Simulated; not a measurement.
Records of electronic-structure calculations.

Rb4Cd3PbF12 (Pb on 25 % of the Cd sites, one arrangement): spectral function in the small cell's zone. It takes space group Im-3m (No. 229, cubic). The conventional cell has a = 8.959 Å, b = 8.959 Å, c = 8.959 Å, α = 90.00°, β = 90.00°, γ = 90.00°. Pb has 6 F at 2.33 Å nearest. Nearest to Cd lie 6 F at 2.15 to 2.24 Å. Nearest to Rb lie 12 F at 3.17 Å. F has 1 Cd at 2.15 Å and 1 Pb at 2.33 Å and 4 Rb at 3.17 Å nearest. Nearest to F lie 2 Cd at 2.24 Å and 4 Rb at 3.17 Å. It derives from RbCdF3. Farther neighbours and most contacts between anions are not listed. The calculation used DFT, PBEsol, plane-wave PAW, default files, scalar-relativistic (and 1 further level or step), with cutoff 420 eV, 4×4×4 k-mesh, Fermi-Dirac occupations, smearing width 0.02 eV, photon energies (21.2, 60, 1253.6, 1486.7, 9251.7) eV, gaussian fwhm 0.1 eV, lorentzian fwhm at zero 0.2 eV, lorentzian slope 0.03 eV per eV, sample temperature 300 K, light linear, analyser angle 10 deg from the beam (unpolarised) or the polarisation (linear), emission gaussian fwhm 0.3 eV, DOS method Gaussian, spectral half width 0.15 eV, supercell matrix ([1, -1, -1], [-1, 1, -1], [1, 1, 1]), primitive lattice ([4.479573, 0.0, 0.0], [0.0, 4.479573, 0.0], [0.0, 0.0, 4.479573]) Å, paw, PAW set soft 2 in one of its runs. The least gap of the main run, on its meshes and path is 3.26 eV, the valence top among the solved points is 0.00 eV, weight 0.31 at (0.50, 0.00, 0.00) of the small cell's zone and the conduction bottom among the solved points is 3.26 eV, weight 0.56 at (0.10, 0.10, 0.10) of the small cell's zone. The weight of the stored levels near the edges (6 eV each way at most) held by levels of under half a state is 40 %, in 21.2 levels a point and the strongest listed peak within 13 eV of the zero, at 1486.7 eV is 6.3 eV binding, mostly Cd 4d. The strongest listed peak within 13 eV of the zero, at 21.2 eV is 2.7 eV binding, mostly F 2p. The Cd 4d centre of the filled part is -6.01 eV (10.0 states an atom). It took 3 runs, 62 s in all on 4 threads of Arm Neoverse V2, shared host (the runs of this entry). In Rb4Cd3PbF12 (Pb on 25 % of the Cd sites, one arrangement), 28 % of the unfolded weight of the stored levels near the edges (6 eV each way at most) lies in levels of weight 0.8 or more, which follow one band of the small cell, and 40 % in levels under 0.5 (counting the strongest levels, 40 or so a point); close or degenerate levels can share a band's weight without a visible splitting, and the cell has a gap of 3.26 eV. At 1486.7 eV the valence spectrum has its highest listed peaks within 13 eV at 6.3 eV (Cd 4d) and 9.3 eV (Rb 4p). The structure was built from a prototype and need not be the compound's stable phase. Spin–orbit coupling is left out, which matters for the heavy atoms here. Semilocal Kohn–Sham gaps are too small.

[Hosts, paths, dates, database ids (printed as entryN), source tags and the programs' standing remarks are cut or masked in the printed files.]

[Maps of the electrostatic potential energy from the program leave out the sawtooth potential of an applied field or a dipole correction, so their vacuum need not be flat; work functions include it.]
